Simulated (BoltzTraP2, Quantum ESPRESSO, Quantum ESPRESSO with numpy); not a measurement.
# HfO2 (invented, started as CdI2): polar coupling, polarons and model mobilities

Wanted: Fröhlich constants, polaron energies and a first estimate of mobilities in HfO2 (invented, started as CdI2). The cell was relaxed beforehand at this level; its volume lies 9.5 % over that of the starting entry.

Calculated with Quantum ESPRESSO 7.5; DFT PBEsol, scalar-relativistic, plane waves, PseudoDojo norm-conserving pseudopotentials.

Most raw output is cut from this account.

### Step 1. The starting structure

It takes space group P-3m1 (No. 164, trigonal). Conventional cell: a = 3.207 Å, b = 3.207 Å, c = 5.057 Å, α = 90.00°, β = 90.00°, γ = 120.00°. Nearest to Hf lie 6 O at 2.08 Å. Nearest to O lie 3 Hf at 2.08 Å. Farther neighbours and most contacts between anions are not listed.

As a file:

```cif
data_structure
_symmetry_space_group_name_H-M 'P 1'
_symmetry_Int_Tables_number 1
_cell_length_a 3.2069
_cell_length_b 3.2069
_cell_length_c 5.0574
_cell_angle_alpha 90.000
_cell_angle_beta 90.000
_cell_angle_gamma 120.000
_cell_volume 45.04
loop_
_atom_site_label
_atom_site_type_symbol
_atom_site_fract_x
_atom_site_fract_y
_atom_site_fract_z
_atom_site_occupancy
Hf1 Hf 0.00000 0.00000 0.00000 1
O2 O 0.33333 0.66667 0.18938 1
O3 O 0.66667 0.33333 0.81062 1
```

### Step 2. Ground state

The self-consistent density of the unstrained cell, on which its band runs build.

The input, scf.in:

```
 &control
    calculation='scf',
    prefix='x',
    outdir='./tmp',
    pseudo_dir='./pseudo',
    tprnfor=.true.,
    tstress=.true.,
 /
 &system
    ibrav=0,
    nat=3,
    ntyp=2,
    ecutwfc=84.0,
    occupations='fixed',
    nbnd=14,
 /
 &electrons
    conv_thr=1.0d-12,
    mixing_beta=0.7,
    electron_maxstep=100,
 /
ATOMIC_SPECIES
 Hf    178.4900  Hf.upf
 O      15.9990  O.upf
CELL_PARAMETERS angstrom
     3.206858573    0.000000000    0.000000000
    -1.603429287    2.777220991    0.000000000
     0.000000000    0.000000000    5.057437858
ATOMIC_POSITIONS crystal
 Hf     0.000000000   0.000000000   0.000000000
 O      0.333333333   0.666666667   0.189379221
 O      0.666666667   0.333333333   0.810620779
K_POINTS automatic
 9 9 4 0 0 0
```

On the command line:

```console
$ OMP_NUM_THREADS=1 mpirun -n 4 pw.x -nk 4 -in scf.in > scf.out
```

The job ended after 13 s (4 MPI ranks of Arm Neoverse V2, shared host; peak memory 0.08 GiB).

A gap read on the k-mesh alone can miss the band edges.

Numbers from this step:

- free energy: -2436.9936 eV
- energy per atom: -812.3312 eV
- volume per atom: 15.01 Å³
- pressure: 0.2577 GPa
- gap on the ground-state mesh: 4.885 eV

At this level the gap is 4.88 eV on the k-mesh of the self-consistent run, which can miss the band edges.

### Step 3. Effective masses

The curvature is taken from levels at small steps around each extremum, in 13 directions and at two step lengths.

The input, bands.in:

```
 &control
  verbosity = 'high'
    calculation='bands',
    prefix='x',
    outdir='./tmp',
    pseudo_dir='./pseudo',
 /
 &system
  nbnd = 21
    ibrav=0,
    nat=3,
    ntyp=2,
    ecutwfc=84.0,
    occupations='fixed',
 /
 &electrons
  diago_full_acc = .true.
  diago_thr_init = 1.0d-9
    conv_thr=1.0d-12,
    mixing_beta=0.7,
    electron_maxstep=100,
 /
ATOMIC_SPECIES
 Hf    178.4900  Hf.upf
 O      15.9990  O.upf
CELL_PARAMETERS angstrom
     3.206858573    0.000000000    0.000000000
    -1.603429287    2.777220991    0.000000000
     0.000000000    0.000000000    5.057437858
ATOMIC_POSITIONS crystal
 Hf     0.000000000   0.000000000   0.000000000
 O      0.333333333   0.666666667   0.189379221
 O      0.666666667   0.333333333   0.810620779
K_POINTS crystal
 159
   0.000000000 -0.500000000  0.000000000 1
   0.020415496 -0.510207748  0.000000000 1
   0.000000000 -0.482319662  0.000000000 1
   0.000000000 -0.500000000  0.032196649 1
   0.014435935 -0.494716081  0.000000000 1
   0.014435935 -0.519719855  0.000000000 1
   0.014435935 -0.507217968  0.022766469 1
   0.014435935 -0.507217968 -0.022766469 1
      [... 151 more points cut here ...]
```

On the command line:

```console
$ OMP_NUM_THREADS=1 mpirun -n 4 pw.x -nk 4 -in bands.in > bands.out
```

Elapsed: 23 s, on 4 MPI ranks; peak memory 0.09 GiB.

Numbers from this step:

- gap: 4.817 eV
- least direct gap at the extrema: 5.479 eV

Principal masses from central differences at 0.008 and 0.03 1/Å; none where several bands meet, where no mass tensor could be fitted or where the gap at the point is too small for a parabola; 0.04 and 0.08 1/Å away from Γ, where the plane-wave count jumps with k. Band extrema:

```tsv
band	point	k1	k2	k3	valleys in the zone	degeneracy	E - E_VBM (eV)	direct gap there (eV)	m1 (m_e)	m2 (m_e)	m3 (m_e)	DOS mass of one valley (m_e)	conductivity mass (m_e)	non-parabolicity (1/eV)
conduction	M	0	-0.5	0	3	1	4.817	5.479	1.06	1.86	5.23	2.17	1.79	-
conduction	K	0.3333	0.3333	0	2	1	4.88	5.511	1.34	1.34	1.37	1.35	1.35	-
valence	Γ-K 0.43	0.1447	0.1446	0	6	1	0	5.512	1.4	2.34	5.3	2.59	2.25	-
```

The refined gap is 4.817 eV, 68 meV under the value on the ground-state mesh, which misses an extremum. Spin–orbit coupling is left out, and with these heavy atoms it can move the edges and change the masses.

### Step 4. Deformation potentials

Levels of different cells share no zero. Differences between bands need none; single edges are taken against the potential at the nuclei and a deep semicore band.

This step: DFT PBEsol, scalar-relativistic, plane waves, PseudoDojo norm-conserving pseudopotentials (Quantum ESPRESSO with numpy post-processing).

This step gave:

```yaml
modulus_for_uniform_scaling_voigt: 95 GPa
conduction_volume_potential: 4.357 eV, from the deepest semicore band
valence_volume_potential: 3.877 eV, from the deepest semicore band
bulk_modulus: 4.3 GPa
volume_deformation_potential_of_the_gap: 0.479 eV, dE_gap/dlnV
```

Central differences at +-0.01; hydro per unit volume strain; mean over a degenerate set; potential at the nuclei: smooth potential under a Gaussian of 0.2 Å, mean over atoms; neither reference gives absolute potentials. Deformation, by row:

```tsv
strain	band	point	kx (Å⁻¹)	ky (Å⁻¹)	kz (Å⁻¹)	dE/d(strain), from the electrostatic potential at the nuclei (eV)	the same from the deepest semicore band (eV)	lowest branch less the mean (eV)	highest branch less the mean (eV)
hydro	conduction	M	-0.98	0.566	0	2.081	4.357	-	-
hydro	conduction	K	-1.306	0	0	-3.129	-0.854	-	-
hydro	valence	Γ-K 0.43	-0.567	0	0	1.602	3.877	-	-
zz	conduction	M	-0.98	0.566	0	1.037	1.061	-	-
zz	conduction	K	-1.306	0	0	1.893	1.917	-	-
zz	valence	Γ-K 0.43	-0.567	0	0	-0.403	-0.379	-	-
```

One per cent more volume, by uniform scaling, moves the gap of 4.82 eV by +5 meV.

### Step 5. Linear response at Γ

The response to fields and displacements at Γ gives ε∞, the Born charges and the optical modes.

This step: DFT PBEsol, scalar-relativistic, plane waves, PseudoDojo norm-conserving pseudopotentials (Quantum ESPRESSO 7.5).

The input, ph.in:

```
phonons
 &inputph
    prefix='x',
    outdir='./tmp',
    fildyn='g.dyn',
    tr2_ph=1.0d-16,
    epsil=.true.,
 /
0.000000000 0.000000000 0.000000000
```

scf.in is that of step 2.

On the command line:

```console
$ OMP_NUM_THREADS=1 mpirun -n 4 ph.x -nk 4 -in ph.in > ph.out
```

The job ended after 4.7 min (4 MPI ranks; peak memory 0.18 GiB; 19 min of CPU time).

ε∞:

```
4.37 0.00 0.00
0.00 4.37 0.00
0.00 0.00 2.36
```

Born charge (rows field, columns displacement), before the sum rule (e), principal values of the symmetric part by kind of site:

```tsv
atom	atoms with these values	low	middle	high	mean
Hf1	1	2.17	6.08	6.08	4.78
O2	2	-3.04	-3.04	-1.09	-2.39
```

In full for Hf1:

```
6.08 0.00 0.00
0.00 6.08 0.00
0.00 0.00 2.17
```

Normalised displacements of the dynamical-matrix file; no sum rule. The modes at Γ (shares of kinetic energy by element, %) (negative means imaginary):

```tsv
mode	frequency (cm⁻¹)	symmetry	Hf %	O %
1	-7.5	A_2u L_2' I	85	15
2	-5.0	E_u L_3' I	85	15
3	-5.0	E_u L_3' I	85	15
4	279.7	E_u L_3' I	15	85
5	279.7	E_u L_3' I	15	85
6	456.8	A_2u L_2' I	15	85
7	526.1	E_g L_3 R	0	100
8	526.1	E_g L_3 R	0	100
9	553.5	A_1g L_1 R	0	100
```

Displacements in mode 5 (279.7 cm⁻¹), the largest set to 1:
```
Hf1 -0.18 -0.08  0.00
O2   1.00  0.45  0.00
O3   1.00  0.45  0.00
```

Displacements in mode 9 (553.5 cm⁻¹), the largest set to 1:
```
Hf1  0.00  0.00  0.00
O2   0.00  0.00 -1.00
O3   0.00  0.00  1.00
```

The principal values of the ε∞ are 2.36, 4.37 and 4.37. Mean Born charge (rows field, columns displacement), before the sum rule: Hf1 4.78, O2 -2.39 e.

### Step 6. dynmat.x

The dynamical matrix is diagonalised with the sum rule, and the modes' dipoles give the ionic part of the static constant.

The input, dynmat.in:

```
 &input
    fildyn='g.dyn',
    asr='simple',
    fileig='dynmat.eig',
    lperm=.true.,
 /
```

On the command line:

```console
$ dynmat.x -in dynmat.in > dynmat.out
```

The job ended after 0.47 s (1 thread; peak memory 0.18 GiB).

Unit eigenvectors of the mass-weighted matrix after the sum rule; no LO-TO term. The modes at Γ (shares of kinetic energy by element, %):

```tsv
mode	frequency (cm⁻¹)	symmetry	Hf %	O %
1	0.0	A_2u L_2' I	85	15
2	0.0	E_u L_3' I	85	15
3	0.0	E_u L_3' I	85	15
4	279.9	E_u L_3' I	15	85
5	279.9	E_u L_3' I	15	85
6	457.0	A_2u L_2' I	15	85
7	526.2	E_g L_3 R	0	100
8	526.2	E_g L_3 R	0	100
9	553.8	A_1g L_1 R	0	100
```

Each mode apart, no LO-TO term. Infrared lines, with heights relative to the strongest:

```tsv
position (cm⁻¹)	lines merged	label	IR intensity, relative
280	2	E_u L_3' I	100
457	1	A_2u L_2' I	6.4
526	2	E_g L_3 R	0.0
554	1	A_1g L_1 R	0.0
```

ε₀ (ions relaxed, fixed cell):

```
23.35  0.00  0.00
 0.00 23.35  0.00
 0.00  0.00  3.27
```

The highest mode in this list at Γ, 553.8 cm⁻¹, is mostly motion of O (100 % of the kinetic energy). The infrared spectrum is led by the line at 280 cm⁻¹ (E_u L_3' I), followed by 457 (A_2u L_2' I).

### Step 7. Zone-centre modes with the field of longitudinal waves

The input, dynmat.in:

```
 &input
    fildyn='g.dyn',
    asr='simple',
    fileig='dynmat.eig',
    q(1)=1.0,
    q(2)=0.0,
    q(3)=0.0,
 /
```

On the command line:

```console
$ dynmat.x -in dynmat.in > dynmat.out
```

Run time: 0.47 s. Hardware: 1 thread; peak memory 0.18 GiB.

### Step 8. Zone-centre modes with the field of longitudinal waves

The input, dynmat.in:

```
 &input
    fildyn='g.dyn',
    asr='simple',
    fileig='dynmat.eig',
    q(1)=0.0,
    q(2)=0.0,
    q(3)=1.0,
 /
```

On the command line:

```console
$ dynmat.x -in dynmat.in > dynmat.out
```

It took 0.46 s on 1 thread; peak memory 0.18 GiB.

### Step 9. Models fed with these numbers

The masses and dielectric data now enter closed formulas: Feynman's polaron for polar coupling.

This step: DFT PBEsol, scalar-relativistic, plane waves, PseudoDojo norm-conserving pseudopotentials (Quantum ESPRESSO with numpy post-processing).

Isotropic Froehlich model, one effective LO mode; binding, v, w, mass and radius near 0 K, while the mobility takes v and w at 300 K. Polarons, by row:

```tsv
carrier	Froehlich alpha	alpha hw (meV)	Feynman binding energy (meV)	v	w	model mass v²/w² (band masses)	radius (Å)	Hellwarth mobility at 300 K (cm²/Vs)
electron	4.21	309	333	3.71	2.26	2.68	5.55	2.5
hole	4.6	338	366	3.85	2.18	3.13	4.79	1.62
```

Polar modes alone. Table of electron mobility, Hellwarth polaron by temperature:

```tsv
temperature (K)	electron mobility, Hellwarth polaron (cm²/Vs)
100	303
150	25.5
200	7.79
300	2.5
400	1.47
500	1.1
700	0.825
```

Polar modes alone. Table of hole mobility, Hellwarth polaron by temperature:

```tsv
temperature (K)	hole mobility, Hellwarth polaron (cm²/Vs)
100	198
150	16.8
200	5.12
300	1.62
400	0.953
500	0.714
700	0.54
```

Formulas: α = (e²/4πε₀ħ)(1/ε∞ − 1/ε₀)√(m/2ħω) with the density-of-states mass of one valley; Feynman's variational v and w at temperature (Ōsaka), with Hellwarth's mobility on the conductivity mass; acoustic rate ∝ D² kT g(E)/C; Brooks–Herring impurities; elastic rates added at each energy, and the polar term solved with its in-scattering on Rode's ladder of energies E ± ħω; hydrogenic level 13.6 eV · m/ε₀² on the conductivity mass.

The models took:

| Property | Result |
| --- | --- |
| masses from | DFT PBEsol, scalar-relativistic, plane waves, PseudoDojo norm-conserving pseudopotentials  |
| coupling from | DFT PBEsol, scalar-relativistic, plane waves, PseudoDojo norm-conserving pseudopotentials  |
| ε∞ | 3.704  |
| ε static | 16.66  |
| LO energy | 73.44 meV, effective (Hellwarth-Biaggio B) |
| electron DOS mass | 2.17 m_e, one valley and band |
| electron conductivity mass | 1.79 m_e |
| electron valleys or bands | 3  |
| hole DOS mass | 2.59 m_e, one valley and band |
| hole conductivity mass | 2.25 m_e |
| hole valleys or bands | 6  |

### Step 10. Outcome

```
electron polaron : α = 4.21, binding 333 meV, Hellwarth mobility (polar modes) 2.5 cm²/Vs at 300 K
hole polaron     : α = 4.6, binding 366 meV, Hellwarth mobility (polar modes) 1.62 cm²/Vs at 300 K
```

Both carriers couple with intermediate strength, and form large polarons of raised mass. No relaxation-time mobility is given for the electron: its polar coupling is too strong for a scattering picture. No relaxation-time mobility is given for the hole: its polar coupling is too strong for a scattering picture. The continuum model cannot tell whether a carrier traps itself on a few atoms, as holes do in many halides and oxides. The masses differ strongly by direction, which one averaged mobility hides. These are closed-form models on parabolic, isotropic bands, good for trends. They leave out intervalley, optical deformation and piezoelectric scattering, so where polar coupling is weak the mobilities can be several times too high, for holes up to ten times. The order of the valleys is fragile: by their volume potentials in PBEsol the K valley drops below the M valley at a volume change of about +1.2 %. Semilocal functionals usually give gaps that are too small, and light masses that are too light along with them. Spin–orbit coupling is left out, which can shift and split bands of the heavier elements. The structure was built on a prototype and is not known to exist; its stability against other structures was not tested.

[Launcher and loader lines and one remark on files are left out of these logs.]

[Logs are printed without paths, hosts, clocks, repeated set-up lines and the standing remarks that a program may print on its own settings, such as how far it seeks lower states.]

[Hosts, paths, dates, database ids (printed as entryN), source tags and the programs' standing remarks are cut or masked in the printed files.]
